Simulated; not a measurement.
## Te2Mo monolayer (2H): heat capacity C_V against temperature, fitted and tested on a withheld row

System: Te2Mo monolayer (2H), 1 Mo and 2 Te in the cell. Cell as run: a = 3.491, b = 3.491, c = 31.000 Å, angles 90.0, 90.0, 120.0°, 3 atoms. From the study “Lattice dynamics of Te2Mo monolayer (2H)”.

Method: DFT PBEsol, scalar-relativistic, plane waves, PAW. Settings shared by all rows: cutoff 420 eV, 12×12×1 k-mesh, 6×6×1 q-mesh, fixed occupations. Values taken over the cell's volume include its vacuum. The program's warnings: phonon interpolation lacks quadrupole term and symmetry narrowed by fft grid. Without the field, the optical modes at Γ span 118 to 295 cm⁻¹. In a sheet or slab the interpolated bending branch near Γ is rough, since the rotational sum rule isn't imposed. Spin-orbit coupling is left out, which can matter for the heavy elements here. The starting cell was built on a prototype and not taken from a measurement. These are harmonic frequencies at zero temperature: anharmonic shifts, linewidths and thermal expansion are left out.

Harmonic thermodynamic functions per atom, from the density of states. Interpolated from a 6×6×1 q mesh.

The table, with one value held back:

| temperature (K) | heat capacity C_V (J/mol-atom/K) |
| --- | --- |
| 0 | 0.00 |
| 100 | 16.30 |
| 200 | 22.01 |
| 300 | 23.54 |
| 400 | 24.13 |
| 500 | ? |
| 600 | 24.57 |
| 700 | 24.66 |
| 800 | 24.72 |
| 900 | 24.77 |
| 1000 | 24.80 |

Q: Choose a law, fit it, and give the withheld heat capacity C_V (temperature = 500 K).

**Law.** At high temperature the harmonic heat capacity approaches 3R as C_V = 3R (1 − Θ²/20T² + b/T⁴), a parabola in 1/T², with Θ the second-moment Debye temperature. Only rows above 0.85 × 3R are used. In symbols, C_V = c0 + c1 w + c2 w², w = 10⁴/T², with heat capacity C_V in J/mol-atom/K.

**Fit.** Least squares on 8 rows gives c0 = 24.9288, c1 = -13.1569 and c2 = 5.9275.

| temperature (K) | w | computed | fit | computed − fit |
| --- | --- | --- | --- | --- |
| 200 | 0.25 | 22.01 | 22.010 | 0.000 |
| 300 | 0.11111 | 23.54 | 23.540 | 0.000 |
| 400 | 0.0625 | 24.13 | 24.130 | 0.000 |
| 600 | 0.027778 | 24.57 | 24.568 | 0.002 |
| 700 | 0.020408 | 24.66 | 24.663 | -0.003 |
| 800 | 0.015625 | 24.72 | 24.725 | -0.005 |
| 900 | 0.012346 | 24.77 | 24.767 | 0.003 |
| 1000 | 0.01 | 24.80 | 24.798 | 0.002 |

The intercept, 24.93, stands against 3R = 24.94 J/(mol K). From the linear term, Θ = √(−20 × 10⁴ c1 / c0) = 325 K.

**Prediction.** At temperature = 500 K, w = 0.04, so the law predicts 24.412 J/mol-atom/K. The computed value is 24.41 J/mol-atom/K, within one unit of its last digit of the prediction. The row lies between fitted rows, so this is an interpolation. The miss is of the size of the rounding of the printed values.

The run (DFPT phonons, PBEsol, Te2Mo, 3 atoms, k-mesh 12×12×1, cutoff 420 eV, q-mesh 6×6×1) took 7.9 min on 8 threads of Arm Neoverse V2, shared host.

[Hosts, paths, dates, database ids (printed as entryN), source tags and the programs' standing remarks are cut or masked in the printed files.]
